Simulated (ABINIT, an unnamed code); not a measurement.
# HfO2 (P-3m1): zone-centre phonons, part 3 of 3

Which modes does HfO2 (P-3m1) have at the zone centre?

ABINIT 10.8.3; DFT LDA, scalar-relativistic, plane waves, PseudoDojo norm-conserving pseudopotentials.

So far. Step 7 (Zone-centre response): The acoustic modes at Γ come out as far as 3.0 cm⁻¹ from zero, where they should vanish, a small numerical error; the Born charges miss their sum rule by 0.0011 e, which is good. Step 8 (Modes with the sum rule): The rule moves no optical mode by more than 0.1 cm⁻¹.

The structure was built from a prototype and need not be the compound's stable phase.

### Step 9. A second program

The same cell, potentials and cutoff go through another code, on another k mesh. Its k mesh is centred on Γ.

This step: DFT LDA, scalar-relativistic, plane waves, PseudoDojo norm-conserving pseudopotentials (unnamed code).

Contents of input.yaml:

```yaml
crystal:
  lattice:
    - [3.1770080182, 0.0, 0.0]
    - [-1.5885040093, 2.7513696516, 0.0]
    - [0.0, 0.0, 4.5581938128]
  atoms:
    - { symbol: Hf, position: [0.0, 0.0, 0.0] }
    - { symbol: O, position: [0.3333333333, 0.6666666667, 0.2071071478] }
    - { symbol: O, position: [0.6666666667, 0.3333333333, 0.7928928522] }
kpoints:
  mp_grid: { grid: [9, 9, 4] }
hamiltonian:
  xc: lda
  pseudopotentials: { kind: nc, accuracy: standard }
scf:
  occupations: { method: fixed }
output:
  eigenvalues: true
basis:
  ecutwfc: 979.61
phonons:
  method: dfpt
  dielectric: true
  rigid_motions: translations
```

The run is started by

```bash
$ dft run input.yaml --threads 8 --pin off --max-ram 16384MiB --backend cpu --events-out ev --progress --plain --runs-dir out
```

What it wrote:

```text
Warning: basis.ecutwfc = 979.61 eV is below the records' recommended 1142.878222 eV, and the density's cutoff is lower with it unless basis.ecutrho_ratio is high enough to keep the records' density cutoff: compare with a run at a higher cutoff
Engine: dft, aarch64-unknown-linux-gnu
Pseudopotentials: kind: nc
Pseudopotential: Hf, nc, valence charge 12, recommended cutoff 789.130201 eV (normal), Hf.nc.paw (PseudoDojo's, or run here from an input of PseudoDojo's; its table is named by hamiltonian.pseudopotentials.accuracy)
Pseudopotential: O, nc, valence charge 6, recommended cutoff 1142.878222 eV (normal), O.nc.paw (PseudoDojo's, or run here from an input of PseudoDojo's; its table is named by hamiltonian.pseudopotentials.accuracy)
Functional definition: SPW92
  exchange = slater_x
  correlation = pw_c
Crystal: 3 atoms, lattice volume = 39.844 Å³
Basis set: ecut = 979.61 eV, 2753 PW (Γ), exchange–correlation on 72×72×96 points (8 copies of the dense FFT grid, shifted against one another)
Bands: 16, of which v1, the nominal top of the filled ones, is band 12 counted from 1 (11 counted from 0)
Symmetry: 12 space group operations
k-points: 95 of 324 (irreducible under 2 space group operations, time reversal used)
Non-local potential: Hf, projectors of the file, l = 0: 2, l = 1: 2, l = 2: 2, l = 3: 2
Non-local potential: O, projectors of the file, l = 0: 2, l = 1: 2, l = 2: 1
Initial density: superposition of atomic densities (chi_scale 0.1, normalization cell, long waves kept (reshape's long-wave potential 0.02 eV rms))
Initial wavefunctions: pseudopotential atomic-orbital guess
Functional: x = slater, c = lda
SCF iter   1: F=—  HF=-2441.095718 eV  |F-HF|=—  |Δ(HF+E_count)|=         —  Δρ=6.09e-2  dr2=1.94e0  ethr=3.10e-3  ⟨swp⟩=6.2  Hψ=7880  notcnv=0  defer=182
preconditioner: auto → none  [insulator: Δε(μ)=4.939 eV  Ē_g=12.530 eV  n_scr=8 (ndim 8)  ℏωp=23.5 eV  f_vac=0.000  ε∞_Penn≈4.5]
SCF iter   2: F=—  HF=-2440.339541 eV  |F-HF|=—  |Δ(HF+E_count)|=   7.56e-1  Δρ=2.65e-2  dr2=1.16e-1  ethr=3.10e-3  ⟨swp⟩=3.6  Hψ=3792  notcnv=0  defer=173
SCF iter   3: F=—  HF=-2440.318760 eV  |F-HF|=—  |Δ(HF+E_count)|=   2.08e-2  Δρ=9.27e-3  dr2=3.36e-2  ethr=4.84e-4  ⟨swp⟩=2.9  Hψ=2730  notcnv=0  defer=188
SCF iter   4: F=—  HF=-2440.315355 eV  |F-HF|=—  |Δ(HF+E_count)|=   3.40e-3  Δρ=7.49e-3  dr2=1.35e-2  ethr=1.40e-4  ⟨swp⟩=2.9  Hψ=2981  notcnv=0  defer=188
SCF iter   5: F=—  HF=-2440.312223 eV  |F-HF|=—  |Δ(HF+E_count)|=   3.13e-3  Δρ=1.00e-3  dr2=2.00e-4  ethr=5.63e-5  ⟨swp⟩=2.5  Hψ=2529  notcnv=0  defer=181
SCF iter   6: F=—  HF=-2440.312168 eV  |F-HF|=—  |Δ(HF+E_count)|=   5.50e-5  Δρ=1.73e-4  dr2=4.97e-6  ethr=8.31e-7  ⟨swp⟩=3.1  Hψ=2798  notcnv=0  defer=165
SCF iter   7: F=—  HF=-2440.312167 eV  |F-HF|=—  |Δ(HF+E_count)|=   5.25e-7  Δρ=3.09e-5  dr2=1.00e-7  ethr=2.07e-8  ⟨swp⟩=2.6  Hψ=2772  notcnv=0  defer=135
SCF iter   8: F=—  HF=-2440.312169 eV  |F-HF|=—  |Δ(HF+E_count)|=   2.39e-6  Δρ=5.34e-6  dr2=7.94e-9  ethr=4.17e-10  ⟨swp⟩=2.8  Hψ=2942  notcnv=0  defer=112
SCF iter   9: F=—  HF=-2440.312169 eV  |F-HF|=—  |Δ(HF+E_count)|=   1.93e-9  Δρ=1.38e-6  dr2=4.74e-10  ethr=3.31e-11  ⟨swp⟩=2.6  Hψ=2519  notcnv=0  defer=111
SCF iter  10: F=-2440.312169 eV  HF=-2440.312169 eV  |F-HF|=3.18e-12  |Δ(HF+E_count)|=  1.36e-10  Δρ=1.89e-7  dr2=5.49e-12  ethr=1.00e-12  ⟨swp⟩=13.2  Hψ=12182  notcnv=0
SCF 1 converged in 10 iterations: F = -2440.312169 eV  dr2 = 5.49e-12
NSCF: frozen V_eff on 4 k-points
DFPT response loops at Γ: preconditioner auto → none (the input reference at scf.mixing.eps_inf says where Resta's filter doesn't serve); β = 0.50; Broyden in place of MSR1
── the response to a field inside a basis, on 10×10×4 k-points: an SCF that follows is theirs, and a resumed run solves both again ──
Bands: 13, of which v1, the nominal top of the filled ones, is band 12 counted from 1 (11 counted from 0)
k-points: 110 of 400 (irreducible under 4 space group operations)
Initial density: handed on by an earlier stage of this run
Initial wavefunctions: pseudopotential atomic-orbital guess (no wavefunctions were taken with the density)
Eigensolver: Dense (110 Hₖ)
SCF iter   1: F=—  HF=-2440.315120 eV  |F-HF|=—  |Δ(HF+E_count)|=         —  Δρ=7.39e-4  dr2=1.87e-5  ethr=1.00e-1
preconditioner: auto → none  [insulator: Δε(μ)=4.729 eV  Ē_g=10.719 eV  n_scr=8 (ndim 8)  ℏωp=23.5 eV  f_vac=0.098  ε∞_Penn≈5.8]
SCF iter   2: F=—  HF=-2440.315123 eV  |F-HF|=—  |Δ(HF+E_count)|=   3.57e-6  Δρ=3.80e-4  dr2=6.40e-6  ethr=7.78e-8
SCF iter   3: F=—  HF=-2440.315124 eV  |F-HF|=—  |Δ(HF+E_count)|=   9.96e-7  Δρ=1.82e-4  dr2=2.18e-6  ethr=2.67e-8
SCF iter   4: F=-2440.315124 eV  HF=-2440.315124 eV  |F-HF|=4.68e-10  |Δ(HF+E_count)|=   2.65e-8  Δρ=1.19e-5  dr2=7.03e-9  ethr=9.08e-9
SCF 1 converged in 4 iterations: F = -2440.315124 eV  dr2 = 7.03e-9
DFPT response loops at Γ: mixed as the last ones told, above
SCF converged after 10 iterations
Free energy (F): -2440.312169 eV
Harris-Foulkes:  -2440.312169 eV  (|F-HF|=3.18e-12)
Internal energy: -2440.312169 eV  (E = F + TS)
E sigma→0 (E₀):  -2440.312169 eV
Fermi energy:    7.385242 eV
--- Per-component energies (eV) ---
  E_band       = -202.785484
  E_kinetic    = 1000.357994
  E_local      = -1840.030678  (includes V_loc(G=0)·N_el)
  E_nonlocal   = -76.551126
  E_hartree    = 609.299086
  E_xc         = -611.392240
  E_vxc        = -505.159866  (∫ρ·V_xc dr)
  E_ewald      = -1521.995204
  E_smearing   = -0.000000  (= −TS)
  E_closure    = 0.000000  (closes the sum)
  Σ components = -2440.312169   (vs F -2440.312169, Δ=0.00e0)
--- Band table (eV; the first three rows and the last of 95) ---
  k-point 0: bands = [... 8 lower, 3.3816, 7.1042, 7.1042, 7.2532, 12.6595, 12.6595, 12.7967, 15.6566]
  k-point 1: bands = [... 8 lower, 3.7264, 6.6388, 7.0636, 7.0636, 12.6065, 12.6065, 13.2948, 15.8442]
  k-point 2: bands = [... 8 lower, 4.3521, 5.8303, 7.0234, 7.0234, 12.5542, 12.5542, 13.8656, 16.1396]
  k-point 94: bands = [... 8 lower, 4.7804, 5.7310, 6.2788, 7.2089, 13.2727, 13.3954, 14.4038, 16.3957]
--- Phonons (Γ-DFPT): 4 representative perturbations + reference, on 95 of 324 k-points (Σ response iterations 12) ---
  k mesh reduced under 2 symmetry operations, with k and −k counted as one. Each operation leaves every solved perturbation unchanged. A smaller set is not considered because the run solves the response to a homogeneous field
  ASR residual: 2.546e-4 → 0.000e0 eV/Å²; symmetrization residual: 1.777e-6 eV/Å²
  ASR residual per site (eV/Å²): 1.09e-4 2.55e-4 2.55e-4
  Γ frequencies (cm⁻¹): 0.00 0.00 0.00 303.07 303.07 444.17 551.02 551.02 573.40
  ε∞ (high-frequency dielectric tensor):
        4.736382    -0.000000     0.000000
       -0.000000     4.736382    -0.000000
        0.000000    -0.000000     2.695968
  ε⁰ (static dielectric tensor: ions relaxed, cell fixed):
       23.210369    -0.000000    -0.000000
       -0.000000    23.210369     0.000000
       -0.000000     0.000000     4.133421
  ε⁰ − ε∞ (ionic part):
       18.473987    -0.000000    -0.000000
       -0.000000    18.473987     0.000000
       -0.000000     0.000000     1.437453
  softest optical mode at Γ: 303.07 cm⁻¹; the repairs (sum rule, projections) moved no ω² at Γ by more than (2.14 cm⁻¹)²
  Born effective charges Z* (e; rows j = field, columns β = displacement):
    site 0:
         6.10578   -0.00000   -0.00000
        -0.00000    6.10578    0.00000
        -0.00000    0.00000    2.49614
    site 1:
        -3.05289    0.00000    0.00000
         0.00000   -3.05289   -0.00000
         0.00000   -0.00000   -1.24807
    site 2:
        -3.05289    0.00000    0.00000
         0.00000   -3.05289   -0.00000
         0.00000   -0.00000   -1.24807
  Z* charge neutrality: 1.382e-3 e pre-enforcement
  solved inside a basis spanned on kpoints, on 10×10×4 k-points, its susceptibility summed on 12×12×6: ε∞ is read to err by 1.2e-2, Z* by 2.1e-2 e (field_mesh: kpoints solves on kpoints); Z* is corrected for what the basis lacks
  optical modes at Γ without the LO–TO term, one row a degenerate level:
      ω (cm⁻¹)  modes    IR ((D/Å)²/amu)
        303.07      2            63.3967
        444.17      1             5.2977
        551.02      2             0.0000
        573.40      1             0.0000
  optical modes at Γ + LO–TO along q̂ = [1.0000, 0.0000, 0.0000]:
      ω (cm⁻¹)  modes    IR ((D/Å)²/amu)
        303.07      1            31.6984
        444.17      1             5.2977
        551.02      2             0.0000
        573.40      1             0.0000
        670.90      1            31.6984
  optical modes at Γ + LO–TO along q̂ = [0.0000, 1.0000, 0.0000]:
      ω (cm⁻¹)  modes    IR ((D/Å)²/amu)
        303.07      1            31.6984
        444.17      1             5.2977
        551.02      2             0.0000
        573.40      1             0.0000
        670.90      1            31.6984
  optical modes at Γ + LO–TO along q̂ = [0.0000, 0.0000, 1.0000]:
      ω (cm⁻¹)  modes    IR ((D/Å)²/amu)
        303.07      2            63.3967
        549.98      1             5.2977
        551.02      2             0.0000
        573.40      1             0.0000
```

It took 28 s on 8 threads of Arm Neoverse V1, shared host; peak memory 1.1 GiB.

This step gave:

```
sum-rule residual before enforcement             : 2.55e-4 eV/Å²
miss of the charge sum rule                      : 0.001382 e
estimated error of the dielectric tensor         : 0.01186
estimated error of the Born charges              : 0.02057 e
mean high-frequency dielectric constant          : 4.056
largest Born charge in size (third of the trace) : 4.903 e
highest mode moved by the LO-TO term             : 670.9 cm⁻¹
```

Transverse modes. Lines of the infrared spectrum (strongest = 100):

```tsv
position (cm⁻¹)	label	IR intensity ((D/Å)²/amu), degenerate modes summed, relative
303	Eu	100
444	A2u	8.4
551	Eg	0.0
573	A1g	0.0
```

### Step 10. The two compared: ABINIT PseudoDojo and the unnamed code, PseudoDojo

Numbers from this step:

* root-mean-square difference: 0.01 cm⁻¹
* largest difference: 0.03 cm⁻¹

Frequencies side by side, by row:

```tsv
q (reciprocal lattice)	mode	ABINIT PseudoDojo (cm⁻¹)	unnamed code, PseudoDojo (cm⁻¹)
0 0 0	1	0	0
0 0 0	2	0	0
0 0 0	3	0	0
0 0 0	4	303.1	303.1
0 0 0	5	303.1	303.1
0 0 0	6	444.2	444.2
0 0 0	7	551	551
0 0 0	8	551	551
0 0 0	9	573.4	573.4
```

The two runs side by side. Further quantities:

```tsv
quantity	ABINIT PseudoDojo	unnamed code, PseudoDojo
mean ε∞	4.057	4.056
largest Born charge in size (e; the first before, the second after the charge sum rule)	4.902	4.903
```

At the zone centre the largest difference (acoustic modes at Γ apart) is 0.005 % of the highest mode.

### Step 11. Outcome

```
space group after relaxation                                           : P-3m1
volume per atom                                                        : 13.3 Å³
highest optical zone-centre mode (no LO-TO term)                       : 573.4 cm⁻¹
lowest optical zone-centre mode                                        : 303.1 cm⁻¹
highest mode moved by the LO-TO term                                   : 670.8 cm⁻¹
mean high-frequency dielectric constant                                : 4.06
largest Born charge in size (third of the trace)                       : 4.90 e
mean static dielectric constant                                        : 16.9
imaginary optical modes at the zone centre (no q mesh in this session) : none
largest difference from the unnamed code, PseudoDojo                             : 0.03 cm⁻¹
```

In words: At the LDA level the optical modes of HfO2 (P-3m1) at the zone centre (no LO-TO term) run from 303 to 573 cm⁻¹. The base run prints -0.95 GPa, mostly the error of a finite basis; the relaxation, with a smoothed and higher cutoff, had brought the cell to rest. Along the directions run, the highest mode that the macroscopic field moves lies at 671 cm⁻¹. Lattice motion raises the mean dielectric constant from 4.057 to 16.85. The Born charge of O is -2.452 e against a formal charge of -2, somewhat above it. ABINIT PseudoDojo and the unnamed code, PseudoDojo agree to 0.03 cm⁻¹ (0.005 % of the highest mode compared) on all solved modes but the acoustic ones at Γ, without the LO-TO term. These are harmonic frequencies at zero temperature: anharmonic shifts and linewidths and thermal expansion are left out. Spin-orbit coupling is left out, which can matter for the heavy elements here. The unnamed code warns that the cutoff lies 14 % under the one recommended for these files; agreement at one cutoff is not convergence. The structure is a hypothetical one, built on a prototype.

[Host names and launcher messages were left out of these logs when they were recorded.]

[Logs are printed without paths, hosts, clocks, repeated set-up lines and the standing remarks that a program may print on its own settings, such as how far it seeks lower states.]

[Hosts, paths, dates, database ids (printed as entryN), source tags and the programs' standing remarks are cut or masked in the printed files.]
